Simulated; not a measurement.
# BiBr3 monolayer in a perpendicular field, part 2 of 2

Wanted: the out-of-plane response of the BiBr3 monolayer. A positive field points along +c.

Plane-wave DFT, PBE-D3(BJ), built-in PAW.

So far. Step 2 (Relaxation): The lattice constant a goes from 6.641 to 7.162 Å.

## 3. Single point, field 0, start network

A sawtooth potential applies the field, turning back in the middle of the vacuum. With the dipole correction the typed value is the field outside the slab. The induced dipole is small, so the SCF threshold is tight.

The cell differs from the one that the last finished run ended in (c 37.028 → 21.355 Å).

File input.yaml:

```yaml
crystal:
  lattice:
    - [7.1616029366, 0.0, 0.0]
    - [-3.5808014683, 6.2021300749, 0.0]
    - [0.0, 0.0, 21.3546491326]
  atoms:
    - { symbol: Br, position: [0.656891989, 0.0, 0.4214538925] }
    - { symbol: Br, position: [0.0, 0.656891989, 0.4214538925] }
    - { symbol: Br, position: [0.343108011, 0.343108011, 0.4214538925] }
    - { symbol: Bi, position: [0.3333333333, 0.6666666667, 0.5] }
    - { symbol: Bi, position: [0.6666666667, 0.3333333333, 0.5] }
    - { symbol: Br, position: [0.343108011, 0.0, 0.5785461075] }
    - { symbol: Br, position: [0.0, 0.343108011, 0.5785461075] }
    - { symbol: Br, position: [0.656891989, 0.656891989, 0.5785461075] }
kpoints:
  mp_grid: { grid: [12, 12, 1] }
  band_path:
    path: [[0, 0, 0], [0.5, 0, 0], [0.33333333, 0.33333333, 0], [0, 0, 0]]
    npoints: 16
hamiltonian:
  xc: pbe
  dispersion: d3bj
scf:
  occupations: { method: fermi_dirac, width: 0.02585 }
  convergence: { dr2_threshold: 1.0e-10 }
efield:
  axis: 3
  dipole_correction: true
  ramp_position: 0.97
  ramp_width: 0.06
  amplitude: 0
output:
  dos: { projected: true, e_range: [-6, 5] }
  write_potential: true
  write_density: true
  volumetric_format: npy
  elf: true
```

On the command line:

```bash
dft run input.yaml --threads 4 --pin off --max-ram 6144MiB --backend cpu --events-out ev --progress --plain --runs-dir out
```

Numbers of over 12 decimals in the logs are rounded to 6 here.

The log of the run:

```text
[...]
Crystal: 8 atoms, lattice volume = 948.514 Å³
Basis set: ecut = 420 eV, 18485 PW (Γ)
Bands: 44, of which v1, the nominal top of the filled ones, is band 36 counted from 1 (35 counted from 0)
Symmetry: 6 space group operations
k-points: 19 of 144 (time reversal used)
[...]
SCF iter   1: F=—  HF=-41499.696181 eV  |F-HF|=—  |Δ(HF+E_count)|=         —  Δρ=3.85e-4  dr2=9.34e-4  ethr=1.77e-3  p=0.000 e·Å  D=2.06e-14 V/Å  ΔV_dip=-0.00 eV  dr2_dipole=5.99e-10  V_vac-E_F(+/−)=5.62/5.62 eV  ⟨swp⟩=18.9  Hψ=5430  notcnv=0
efield: sawtooth ramp at fractional position 0.9700 (set: `efield.ramp_position`, or a place that a band, a saddle search or an elastic batch's reference lends), width 0.0600; the density the first Hamiltonian is built on has a dipole p = 0.000 e·Å; the dipole correction subtracts the counter field D = 2.06e-14 V/Å, which shifts the + side's vacuum level by -0.00 eV against the − side's; the planar-averaged density in the ramp window peaks in size at 7.1e-7 e/Å³
[...]
SCF iter   2: F=—  HF=-41499.700859 eV  |F-HF|=—  |Δ(HF+E_count)|=   4.68e-3  Δρ=2.18e-4  dr2=7.05e-4  ethr=1.30e-6  p=-0.000 e·Å  D=-4.00e-6 V/Å  ΔV_dip=0.00 eV  dr2_dipole=3.32e-9  V_vac-E_F(+/−)=5.63/5.63 eV  ⟨swp⟩=3.2  Hψ=2195  notcnv=0  defer=38
[...]
SCF iter  10: F=-41499.701987 eV  HF=-41499.701987 eV  |F-HF|=8.73e-11  |Δ(HF+E_count)|=  1.46e-11  Δρ=2.75e-8  dr2=2.70e-11  ethr=1.00e-12  p=-0.000 e·Å  D=-1.67e-7 V/Å  ΔV_dip=0.00 eV  dr2_dipole=4.27e-12  V_vac-E_F(+/−)=5.63/5.63 eV  ⟨swp⟩=13.5  Hψ=2354  notcnv=0
SCF 1 converged in 10 iterations: F = -41499.701987 eV  dr2 = 2.70e-11
[...]
NSCF: frozen V_eff on 49 k-points
efield: sawtooth ramp at fractional position 0.9700 (kept from the solve that this one continues, or follows in the run), width 0.0600; the density the first Hamiltonian is built on has a dipole p = -0.000 e·Å; the dipole correction subtracts the counter field D = -1.67e-7 V/Å, which shifts the + side's vacuum level by +0.00 eV against the − side's; the planar-averaged density in the ramp window peaks in size at 5.0e-7 e/Å³
[...]
SCF converged after 10 iterations
Free energy (F): -41499.701987 eV
[...]
Internal energy: -41499.701987 eV  (E = F + TS)
E sigma→0 (E₀):  -41499.701987 eV
Fermi energy:    -2.737566 eV
Dipole field:    D = 0.000001 V/Å  (p = 0.000006 e·Å, saw-weighted, corrected)
Work function:   Φ+ = 5.6338 eV   Φ− = 5.6338 eV
Levels:          The Fermi level and band energies are counted from a zero that moves with the ramp; work functions are not
[...]
--- Band table (eV; the first three rows and the last of 19) ---
  k-point 0: bands = [... 32 lower, -4.6424, -4.6424, -4.4660, -4.4214, -1.2920, -0.5671, -0.5671, -0.1431, ... 4 higher]
  k-point 1: bands = [... 32 lower, -4.6547, -4.6508, -4.4039, -4.3984, -1.2396, -0.5795, -0.5616, -0.1558, ... 4 higher]
  k-point 2: bands = [... 32 lower, -4.6922, -4.6724, -4.3728, -4.3132, -1.1139, -0.5984, -0.5424, -0.1914, ... 4 higher]
  k-point 18: bands = [... 32 lower, -4.6452, -4.6452, -4.4454, -4.4454, -0.8671, -0.8671, -0.5150, -0.1686, ... 4 higher]
```

Wall time 83 s (4 threads of Intel Xeon at 2.50GHz (Skylake/Cascade Lake), shared host); peak memory 2.1 GiB; 5.3 min of CPU time.

Numbers from this step:

- dipole along the normal: 5.82e-6 e·Å
- gap along the path: 2.978 eV
- smallest direct gap along the path: 3.129 eV
- ionisation energy, upper face: 7.166 eV
- electron affinity, upper face: 4.188 eV
- gap, the smaller of path and mesh: 2.978 eV

Running mean over a fixed 2.5 Å (it still follows the layers) of the planar mean; the ramp of the sawtooth is left out. Table of electron's electrostatic potential energy less the Fermi level by z:

| z (Å) | electron's electrostatic potential energy less the Fermi level (eV) |
| --- | --- |
| 2.97 | 5.63 |
| 3.41 | 5.63 |
| 3.86 | 5.63 |
| 4.15 | 5.63 |
| 4.60 | 5.63 |
| 5.04 | 5.63 |
| 5.49 | 5.63 |
| 5.93 | 5.62 |
| 6.23 | 5.60 |
| 6.67 | 5.47 |
| 7.12 | 4.97 |
| 7.56 | 3.39 |
| 8.01 | 1.24 |
| 8.45 | -0.417 |
| 8.75 | -1.21 |
| 9.19 | -2.81 |
| 9.64 | -4.47 |
| 10.08 | -4.62 |
| 10.53 | -3.75 |
| 10.83 | -3.75 |
| 11.27 | -4.62 |
| 11.72 | -4.47 |
| 12.16 | -2.81 |
| 12.61 | -1.21 |
| 12.90 | -0.417 |
| 13.35 | 1.24 |
| 13.79 | 3.39 |
| 14.24 | 4.97 |
| 14.68 | 5.47 |
| 15.13 | 5.60 |
| 15.42 | 5.62 |
| 15.87 | 5.63 |
| 16.31 | 5.63 |
| 16.76 | 5.63 |
| 17.20 | 5.63 |
| 17.50 | 5.63 |
| 17.94 | 5.63 |
| 18.39 | 5.63 |

The density of states has structure finer than the step of the table below, so its rows give means over 0.25 eV, whole bins alone (the curve runs from -6 to 3.43 eV). Peaks (eV: height): -2.580: 31.6, -2.500: 75.4, -2.060: 36.8, -1.920: 70.7, -1.620: 36.8, 2.240: 26.6, 2.520: 45.6.

Density of states against energy, zero at the Fermi level of the run, which the smearing sets inside the gap; means over each step:

energy (eV), density of states (states/eV a cell) and a bar:
```
    -5.00        0.0 
    -4.75        9.8 ###########
    -4.50        7.6 #########
    -4.25        5.6 ######
    -4.00        8.6 ##########
    -3.75        7.8 #########
    -3.50        6.5 #######
    -3.25        1.1 #
    -3.00        2.4 ###
    -2.75       11.6 #############
    -2.50       26.6 ##############################
    -2.25       13.3 ###############
    -2.00       25.8 #############################
    -1.75        9.1 ##########
    -1.50        6.9 ########
    -1.25        0.0 
    -1.00        0.0 
    -0.75        0.0 
    -0.50        0.0 
    -0.25        0.0 
     0.00        0.0 
     0.25        0.0 
     0.50        0.0 
     0.75        0.0 
     1.00        0.0 
     1.25        0.0 
     1.50        0.8 #
     1.75        6.6 #######
     2.00        4.9 #####
     2.25       10.4 ############
     2.50       10.8 ############
     2.75        4.1 #####
     3.00        6.1 #######
     3.25        1.5 ##
```

Projected DOS per atom over height of the atomic layer and energy from the Fermi level. Layers: Br3 Bi2 Br3 from below.

Ten even steps from '0' (0.00 states/eV) to '9' (3.26 states/eV), each cell a mean:
```
010
161
191
171
010
000
000
000
000
000
000
313
707
909
606
000
222
222
343
111
000
000
```
Columns: height of the atomic layer (Å) from 9 to 12.4; rows upwards: energy from the Fermi level (eV) from -5.96 to 3.4.

Electronic bands along the path, in eV, zero at the Fermi level of the run, which the smearing sets inside the gap:

| point | band 33 | band 34 | band 35 | band 36 | band 37 | band 38 | band 39 | band 40 |
| --- | --- | --- | --- | --- | --- | --- | --- | --- |
| Γ | -1.90 | -1.90 | -1.73 | -1.68 | 1.45 | 2.17 | 2.17 | 2.59 |
| halfway | -2.00 | -1.96 | -1.62 | -1.54 | 1.75 | 2.15 | 2.22 | 2.51 |
| M | -2.05 | -1.91 | -1.71 | -1.54 | 1.90 | 2.05 | 2.29 | 2.49 |
| halfway | -1.98 | -1.91 | -1.71 | -1.62 | 1.85 | 1.99 | 2.25 | 2.53 |
| K | -1.91 | -1.91 | -1.71 | -1.71 | 1.87 | 1.87 | 2.22 | 2.57 |
| halfway | -2.04 | -1.92 | -1.62 | -1.55 | 1.76 | 2.19 | 2.23 | 2.52 |
| Γ | -1.90 | -1.90 | -1.73 | -1.68 | 1.45 | 2.17 | 2.17 | 2.59 |

Valence density in the ca plane at fractional y = 0.333, with atoms of Br and Bi within 0.2 Å of it. It is the smooth field of the valence electrons, not physical close to the nuclei.

Ten steps, logarithmic in the rise over the least value, from '0' (0.0 e/Å³) to '9' (7.1 e/Å³), each cell a mean:
```
00000000000000000000000012455455310000000000
00000000000000000000000112355654210000000000
00000000000000000000111223344443100000000000
00000000000000000000123455433221000000000000
00000000000000000000125788642110000000000000
00000000000000000000136999842100000000000000
00000000000000000000136999852100000000000000
00000000000000000001135788642100000000000000
00000000000000000112233565421100000000000000
00000000000000001234443332211000000000000000
00000000000000001355654321100000000000000000
00000000000000012465555311000000000000000000
00000000000000012564355310000000000000000000
00000000000000002455564310000000000000000000
00000000000000001345553210011110000000000000
00000000000000000123332111123321100000000000
00000000000000000011111011245543200000000000
00000000000000000000000012356555310000000000
00000000000000000000000012465355310000000000
```
Columns run along c (16.0 Å, from fractional 0.09 to 0.84 of the cell), rows up along a (7.2 Å). Atoms in or near the plane, at fractional coordinates: Br at (0.42, 0.34), Bi at (0.50, 0.67), Br at (0.58, 0.00).

ELF in the ca plane at fractional y = 0.333, with atoms of Br and Bi within 0.2 Å of it. It is the smooth field of the valence electrons, not physical close to the nuclei.

Ten even steps from '0' (0.00) to '9' (0.88), each cell a mean:
```
00000000000000000000000015882049974200000000
00000000000000000000000013798799863100000000
00000000000000000000001222478998742100000000
00000000000000000000013444334665420000000000
00000000000000000000124433432111000000000000
00000000000000000000135221442000000000000000
00000000000000000000135221342000000000000000
00000000000000000011124423441000000000000000
00000000000000012455433444421000000000000000
00000000000000135789875332210000000000000000
00000000000001257998898521000000000000000000
00000000000001368982169730000000000000000000
00000000000001368970049840000000000000000000
00000000000001258995489730000000000000000000
00000000000000136899998510023332100000000000
00000000000000024678885201368876421000000000
00000000000000001234431003799999742100000000
00000000000000000000000015897579963100000000
00000000000000000000000026981039974200000000
```
Columns run along c (16.0 Å, from fractional 0.09 to 0.84 of the cell), rows up along a (7.2 Å). Atoms in or near the plane, at fractional coordinates: Br at (0.42, 0.34), Bi at (0.50, 0.67), Br at (0.58, 0.00).

Electrostatic potential energy in the ca plane at fractional y = 0.333, with atoms of Br and Bi within 0.2 Å of it. With pseudopotentials it is smooth inside the atoms' cores, unlike the true potential.

Values in eV, 10 rows by 16 columns, each cell a mean:
```
  3   3   3   3   3   3   3   2   0  -6 -53 -21   2   3   3   3
  3   3   3   3   3   3   2   0  -8  -9  -7  -1   3   3   3   3
  3   3   3   3   3   3   2  -3 -43 -43  -3   2   3   3   3   3
  3   3   3   3   3   3   2  -4 -52 -52  -4   2   3   3   3   3
  3   3   3   3   3   3   1  -3 -20 -20  -1   2   3   3   3   3
  3   3   3   3   3   3 -11 -34  -4  -1   1   3   3   3   3   3
  3   3   3   3   3   2 -29 -62  -8   1   2   3   3   3   3   3
  3   3   3   3   3   2 -10 -31  -2   1   2   2   3   3   3   3
  3   3   3   3   3   3   2   0   1   0 -11  -2   3   3   3   3
  3   3   3   3   3   3   3   2   1  -6 -58 -25   2   3   3   3
```
Columns run along c (16.0 Å, from fractional 0.09 to 0.84 of the cell; values clipped at the 3rd and 97th percentile), rows up along a (7.2 Å). Atoms in or near the plane, at fractional coordinates: Br at (0.42, 0.34), Bi at (0.50, 0.67), Br at (0.58, 0.00).

The gap is 2.98 eV, with the valence edge 7.17 eV and the conduction edge 4.19 eV under the upper vacuum level. Spin-orbit coupling, left out in this run, matters for the bands of elements this heavy.

## 4. Atoms held, field 0.1 V/Å

input.yaml, as its differences from that of step 3:

```diff
@@ -28,7 +28,6 @@
   dipole_correction: true
-  ramp_position: 0.97
-  ramp_width: 0.06
-  amplitude: 0
+  ramp_position: 0.9298
+  ramp_width: 0.1405
+  amplitude: 0.1
 output:
-  dos: { projected: true, e_range: [-6, 5] }
   write_potential: true
@@ -36,2 +35 @@
   volumetric_format: npy
-  elf: true
```

The log of the run:

```text
[...]
Crystal: 8 atoms, lattice volume = 948.514 Å³
Basis set: ecut = 420 eV, 18485 PW (Γ)
Bands: 44, of which v1, the nominal top of the filled ones, is band 36 counted from 1 (35 counted from 0)
Symmetry: 6 space group operations
k-points: 19 of 144 (time reversal used)
[...]
k-point 0: bands = [... 32 lower, -4.6385, -4.6385, -4.4662, -4.4218, -1.2925, -0.5675, -0.5675, -0.1436, ... 4 higher]
  k-point 1: bands = [... 32 lower, -4.6552, -4.6465, -4.4043, -4.3985, -1.2401, -0.5799, -0.5621, -0.1563, ... 4 higher]
  k-point 2: bands = [... 32 lower, -4.6934, -4.6697, -4.3730, -4.3134, -1.1144, -0.5989, -0.5429, -0.1919, ... 4 higher]
  k-point 18: bands = [... 32 lower, -4.6450, -4.6450, -4.4455, -4.4455, -0.8676, -0.8676, -0.5156, -0.1690, ... 4 higher]
[key lines of the parts left out:]
SCF converged after 11 iterations
Free energy (F): -41499.707984 eV
Fermi energy:    -2.737962 eV
Dipole field:    D = 0.022880 V/Å  (p = 0.119934 e·Å, saw-weighted, corrected)
```

The job ended after 86 s (4 threads; peak memory 1.8 GiB; 5.5 min of CPU time).

The dipole is 0.120 e·Å, and the gap 2.977 eV.

## 5. Atoms held, field -0.1 V/Å

input.yaml, as its differences from that of step 4:

```diff
@@ -30,3 +30,3 @@
   ramp_width: 0.1405
-  amplitude: 0.1
+  amplitude: -0.1
 output:
```

The log of the run:

```text
[...]
Crystal: 8 atoms, lattice volume = 948.514 Å³
Basis set: ecut = 420 eV, 18485 PW (Γ)
Bands: 44, of which v1, the nominal top of the filled ones, is band 36 counted from 1 (35 counted from 0)
Symmetry: 6 space group operations
k-points: 19 of 144 (time reversal used)
[...]
k-point 0: bands = [... 32 lower, -4.6384, -4.6384, -4.4660, -4.4217, -1.2923, -0.5673, -0.5673, -0.1434, ... 4 higher]
  k-point 1: bands = [... 32 lower, -4.6550, -4.6463, -4.4041, -4.3983, -1.2400, -0.5798, -0.5619, -0.1561, ... 4 higher]
  k-point 2: bands = [... 32 lower, -4.6932, -4.6695, -4.3728, -4.3133, -1.1142, -0.5988, -0.5427, -0.1918, ... 4 higher]
  k-point 18: bands = [... 32 lower, -4.6449, -4.6449, -4.4453, -4.4453, -0.8675, -0.8675, -0.5154, -0.1689, ... 4 higher]
[key lines of the parts left out:]
SCF converged after 11 iterations
Free energy (F): -41499.707984 eV
Fermi energy:    -2.737797 eV
Dipole field:    D = -0.022880 V/Å  (p = -0.119933 e·Å, saw-weighted, corrected)
```

Wall time 80 s (4 threads); peak memory 1.8 GiB; 5.1 min of CPU time.

The dipole is -0.120 e·Å, and the gap 2.977 eV.

## 6. Response, atoms held

This step: plane-wave DFT, PBE-D3(BJ), built-in PAW; response to a field along the normal, atoms held.

The dipoles give the slope, and the difference of two potentials shows where the field is screened.

This step gave:

* equivalent conductor thickness p/(ε₀AE): 4.886 Å
* distance between the outer atoms: 3.355 Å

Table of dipole of the cell by applied field:

| applied field (V/Å) | dipole of the cell (e·Å) |
| --- | --- |
| -0.1000 | -0.120 |
| 0.0000 | 5.8e-6 |
| 0.1000 | 0.120 |

Local field over the applied field, running mean. From the potentials at -0.1 and 0.1 V/Å; running mean over 2.5 Å. The local field over applied field by z:

z (Å), local field over applied field and a bar from the least value:
```
      4.5      0.999 ##############################
      5.0      0.998 ##############################
      5.5      0.993 ##############################
      6.0      0.978 #############################
      6.5      0.939 ############################
      7.0      0.849 #########################
      7.5      0.708 ####################
      8.0      0.541 ###############
      8.5      0.371 #########
      9.0      0.231 ####
      9.5      0.149 #
     10.0      0.120 
     10.5      0.108 
     11.0      0.110 
     11.5      0.125 #
     12.0      0.166 ##
     12.5      0.267 #####
     13.0      0.419 ##########
     13.5      0.590 ################
     14.0      0.753 ######################
     14.5      0.881 ##########################
     15.0      0.954 ############################
     15.5      0.984 #############################
     16.0      0.995 ##############################
     16.5      0.999 ##############################
     17.0      1.000 ##############################
```

Electrons, planar mean, per unit field. Table of induced electron density by z:

z (Å), induced electron density (e/Å³ per V/Å) and a bar from the least value:
```
     4.00    0.00000 ###############
     4.30    0.00000 ###############
     4.75    0.00000 ###############
     5.04    0.00001 ###############
     5.49    0.00003 ###############
     5.78    0.00005 ###############
     6.23    0.00015 ################
     6.53    0.00030 ################
     6.82    0.00057 ##################
     7.27    0.00137 #####################
     7.56    0.00224 #########################
     8.01    0.00342 ##############################
     8.30    0.00305 ############################
     8.75    0.00147 #####################
     9.05    0.00094 ###################
     9.34    0.00058 ##################
     9.79   -0.00033 ##############
    10.08   -0.00068 ############
    10.53   -0.00035 #############
    10.83    0.00035 #################
    11.27    0.00068 ##################
    11.57    0.00033 ################
    12.01   -0.00058 ############
    12.31   -0.00094 ###########
    12.61   -0.00147 #########
    13.05   -0.00305 ##
    13.35   -0.00342 
    13.79   -0.00224 #####
    14.09   -0.00137 #########
    14.53   -0.00057 ############
    14.83   -0.00030 ##############
    15.13   -0.00015 ##############
    15.57   -0.00005 ###############
    15.87   -0.00003 ###############
    16.31   -0.00001 ###############
    16.61    0.00000 ###############
    17.05    0.00000 ###############
    17.35    0.00000 ###############
```

The smaller of the gaps on the path and on the k-mesh, counted as 0 under 0.03 eV. The gap stays at 2.98 eV for applied field from -0.1 to 0.1 V/Å.

By hand: between -0.1 and 0.1 V/Å the dipole changes by 0.2399 e·Å, a slope of 1.199 e·Å²/V. A perfect conductor of thickness t has p = ε₀AEt, so t = 180.95 × 1.199 / 44.417 = 4.89 Å (e/ε₀ = 180.95 V·Å, A in Å²).

The induced dipole is that of a conductor 4.89 Å thick.

## 7. Outcome

| Property | Result |
| --- | --- |
| gap without field | 2.98 eV |
| ionisation energy, upper face | 7.17 eV |
| electron affinity, upper face | 4.19 eV |
| equivalent conductor thickness, atoms held | 4.89 Å |

In words: The induced dipole equals that of a perfect conductor 4.89 Å thick, while the outer atoms lie 3.35 Å apart; an out-of-plane ε follows only once a thickness t is chosen, by 1 − 1/ε = 4.89 Å / t. The gap stays within 0.01 eV of 2.98 eV over the fields run, up to 0.1 V/Å in size. Semilocal functionals give gaps that are too small, and excitons are not included. Spin-orbit coupling is left out, which matters for the bands of elements this heavy.

[Logs are printed without paths, hosts, clocks, repeated set-up lines and the standing remarks that a program may print on its own settings, such as how far it seeks lower states.]

[Hosts, paths, dates, database ids (printed as entryN), source tags and the programs' standing remarks are cut or masked in the printed files.]

[Maps of the electrostatic potential energy from the program leave out the sawtooth potential of an applied field or a dipole correction, so their vacuum need not be flat; planar profiles and work functions include it.]

[The density of states shown here was stored with 400 of the rows of the run's finer table, so its peaks can read low, often by over a quarter, or be missed, and its means over a window can be off by a tenth or more.]
